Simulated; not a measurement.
Computed results, one entry a study.

```cif
data_limgf3
_symmetry_space_group_name_H-M 'Pm-3m'
_symmetry_Int_Tables_number 221
_cell_length_a 3.8727
_cell_length_b 3.8727
_cell_length_c 3.8727
_cell_angle_alpha 90.000
_cell_angle_beta 90.000
_cell_angle_gamma 90.000
_cell_volume 58.08
loop_
_atom_site_label
_atom_site_type_symbol
_atom_site_symmetry_multiplicity
_atom_site_Wyckoff_symbol
_atom_site_fract_x
_atom_site_fract_y
_atom_site_fract_z
_atom_site_occupancy
Li1 Li 1 a 0.00000 0.00000 0.00000 1
Mg1 Mg 1 b 0.50000 0.50000 0.50000 1
F1 F 3 c 0.50000 0.50000 0.00000 1
_calc_subject 'LiMgF3 (model cell, started as cubic perovskite with Mg in the octahedra): phonons and vibrational spectra'
_calc_method 'DFT PBEsol, scalar-relativistic, plane waves, PAW; PAW set soft_1'
_calc_program 'unnamed code'
_calc_settings_of_one_run 'cutoff 420 eV, 8×8×8 k-mesh, 4×4×4 q-mesh, fixed occupations, PAW set soft 1'
_calc_cost '5 runs, 2.3 min in all on 8 threads of INTEL XEON PLATINUM 8581C at 2.30GHz (Emerald Rapids), shared host (the runs of this entry)'
_calc_notes 'The structure was built from a prototype and need not be the compound’s stable phase. The program’s warnings: vibrations at or below zero. The PAW files were made for PBE and serve the other functionals too. The starting cell was built on a prototype and not taken from a measurement, so the phase need not exist. With the macroscopic field of the longitudinal modes the top of the zone-centre spectrum lies at 663 cm⁻¹, against 572 cm⁻¹ without it. These are harmonic frequencies at zero temperature: anharmonic shifts, linewidths and thermal expansion are left out.'
_calc_space_group_after_relaxation_within_0p01_a 'Pm-3m'
_calc_volume_per_atom '11.6 Å³'
_calc_gap_on_the_k_mesh '5.88 eV'
_calc_highest_optical_mode_at_the_zone_centre_no_lo_to_term '572 cm⁻¹'
_calc_top_of_the_zone_centre_spectrum_with_the_field '663 cm⁻¹'
_calc_lowest_optical_zone_centre_mode '-228 cm⁻¹'
_calc_mean_high_frequency_dielectric_constant '1.99'
_calc_largest_born_charge_third_of_the_trace '1.89 e'
_calc_lowest_mode_on_the_q_mesh_acoustic_modes_at_gamma_apart '-228 cm⁻¹'
_calc_highest_frequency_on_the_path_or_at_a_solved_wavevector '663 cm⁻¹'
_calc_imaginary_modes_on_the_4x4x4_q_mesh 'yes'
```

[Logs are printed without paths, hosts, clocks, repeated set-up lines and the standing remarks that a program may print on its own settings, such as how far it seeks lower states.]

[Hosts, paths, dates, database ids (printed as entryN), source tags and the programs' standing remarks are cut or masked in the printed files.]
